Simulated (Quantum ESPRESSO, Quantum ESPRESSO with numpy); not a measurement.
## In3GaP4 (ordered alloy, x = 0.25, cubic ordering, run in its primitive cell, cell built by hand): Seebeck coefficient, 300 K against p-type doping, fitted and tested on a withheld row

The structure was built from a prototype and need not be the compound's stable phase.

System: In3GaP4 (ordered alloy, x = 0.25, cubic ordering, run in its primitive cell, cell built by hand), 1 Ga, 3 In and 4 P in the cell, space group P-43m. Cell as run: a = 5.752, b = 5.752, c = 5.752 Å, angles 90.0, 90.0, 90.0°, 8 atoms.

Method: DFT PBEsol, scalar-relativistic, plane waves, GBRV ultrasoft pseudopotentials (Quantum ESPRESSO 7.5). Settings shared by all rows: cutoff 45 Ry. The valence top is 3-fold degenerate, so holes have several branches whose masses depend on direction. Spin–orbit coupling, left out here, would split a branch off, which lowers the hole density of states and the p-type Seebeck coefficient. Semilocal functionals usually give gaps that are too small, and light masses that are too light along with them. Spin–orbit coupling is left out, which can shift and split bands of the heavier elements.

Mean of the diagonal.

The table, with one value held back:

| p-type doping (cm⁻³) | Seebeck coefficient, 300 K (μV/K) |
| --- | --- |
| 1.000e17 | 761.1 |
| 1.000e18 | 562.9 |
| 3.000e18 | ? |
| 1.000e19 | 365.8 |
| 3.000e19 | 273.7 |
| 1.000e20 | 176.8 |
| 3.000e20 | 103.1 |
| 1.000e21 | 49.9 |

Q: Fit the rows given and predict the Seebeck coefficient, 300 K at p-type doping = 3.000e18 cm⁻³.

**Law.** For a non-degenerate semiconductor the Seebeck coefficient moves by (k/e) ln 10 = 198 μV/K for each decade of carriers, a straight line in log10 n. Only rows with |S| over 200 μV/K (a picked bound, near the onset of degeneracy) and past any maximum of |S| are used. In symbols, S = c0 + c1 log10 n, with Seebeck coefficient, 300 K in μV/K.

**Fit.** Least squares on 4 rows: the means are 18.3693 for log10 n and 490.875 for the value; the sums about the means are Sxx = 3.63615 and Sxy = -716.067. So c1 = Sxy/Sxx = -196.93 and c0 = 490.875 − c1 × 18.3693 = 4108.34.

| p-type doping (cm⁻³) | log10 n | computed | fit | computed − fit |
| --- | --- | --- | --- | --- |
| 1.000e17 | 17 | 761.1 | 760.53 | 0.57 |
| 1.000e18 | 18 | 562.9 | 563.60 | -0.70 |
| 1.000e19 | 19 | 365.8 | 366.67 | -0.87 |
| 3.000e19 | 19.477 | 273.7 | 272.73 | 0.97 |

The slope is -197 μV/K a decade, 99 % of the non-degenerate 198.

**Prediction.** At p-type doping = 3.000e18 cm⁻³, log10 n = 18.477, so the law predicts 469.66 μV/K. The computed value is 468.5 μV/K, 1.16 below the prediction (0.2 % of it). The row lies between fitted rows, so this is an interpolation. The miss is 1.5 times the rms residual of the fit, 0.79.

Measured cost of this study's runs, whether or not they are used above (Quantum ESPRESSO's pw.x, PBEsol, In3GaP4, 8 atoms, cutoff 45 Ry), all on 4 MPI ranks of Arm Neoverse V2, shared host:

| run | k-mesh | dense mesh | runs | wall time |
| --- | --- | --- | --- | --- |
| SCF | 4×4×4 | – | 2 | 45 to 60 s each |
| cell relaxation | 4×4×4 | – | 1 | 5 min |
| states at fixed density | 10×10×10 | 10×10×10 | 1 | 2 min |
| bands at fixed density | – | – | 2 | 1.9 to 6 min each |

Each time is that of one step. Some steps read the files of earlier runs, which need not all be listed here.

[Hosts, paths, dates, database ids (printed as entryN), source tags and the programs' standing remarks are cut or masked in the printed files.]
